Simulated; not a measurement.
Records of electronic-structure calculations.

### How settings change the result for graphene zigzag nanoribbon, H-capped, B on C sites (78 atoms)

The cell holds 78 atoms: 64 C, 8 B and 6 H. Cell: a = 7.380 Å, b = 36.325 Å, c = 10.000 Å, α = 90.0°, β = 90.0°, γ = 90.0°. It derives from C (graphene) and B. graphene (a = 2.46 A), rectangular cell with x along the zigzag direction; strip 27 A wide, 3 periods, edges capped with H, 10 A of vacuum, 8 of 72 C replaced by B at random; not relaxed, displaced by a Gaussian of 0.02 A. Regions: sheet, 72 atoms (64 C and 8 B); hydrogen, 6 atoms (6 H). Vacuum lies along b and c. The structure's axis is a.

```
method                      : Kohn-Sham DFT, PBE+D3(BJ), PAW (set soft_2), plane waves (and 2 further levels or steps)
program                     : unnamed code
settings of one run         : cutoff 420 eV, 2×1×1 k-mesh, Gaussian occupations, smearing width 0.05 eV
cost                        : 6 runs, 9.1 min in all on 4 threads of Arm Neoverse V2, shared host (the runs of this entry)
notes                       : The program’s warnings: xc potential rough in thin density. At 78 atoms the run with support functions low takes roughly 2.4 times the time of plane waves (whose run also made extra analyses, so the like-for-like ratio is larger), in 25 SCF cycles against 19. The geometry was built by rule, was displaced at random and isn’t relaxed at this level: its force components are 1.7 eV/Å r.m.s. Beside vacuum, support functions can miss their usual error bounds without a warning. The main run has no spin polarisation, so any moments at edges, vacancies or dangling bonds can’t form in it.
free energy per atom        : -222.9581 eV/atom
r.m.s. force component      : 1.731 eV/Å
wall time of the 6 DFT runs : 9.1 min
```

Tightening the reference moves its forces by 0.069 % with a cutoff of 450 eV and 9.0 % with the k-mesh 3×1×1, so it isn't converged in k-sampling. Of the other numerical variants, support functions low (0.12 %) stays within 1 % of the reference. Accuracy low had no effect here: forces stay within 0.002 meV/Å and the energy within 0.002 meV/atom.

[Logs are printed without paths, hosts, clocks, repeated set-up lines and the standing remarks that a program may print on its own settings, such as how far it seeks lower states.]

[Hosts, paths, dates, database ids (printed as entryN), source tags and the programs' standing remarks are cut or masked in the printed files.]
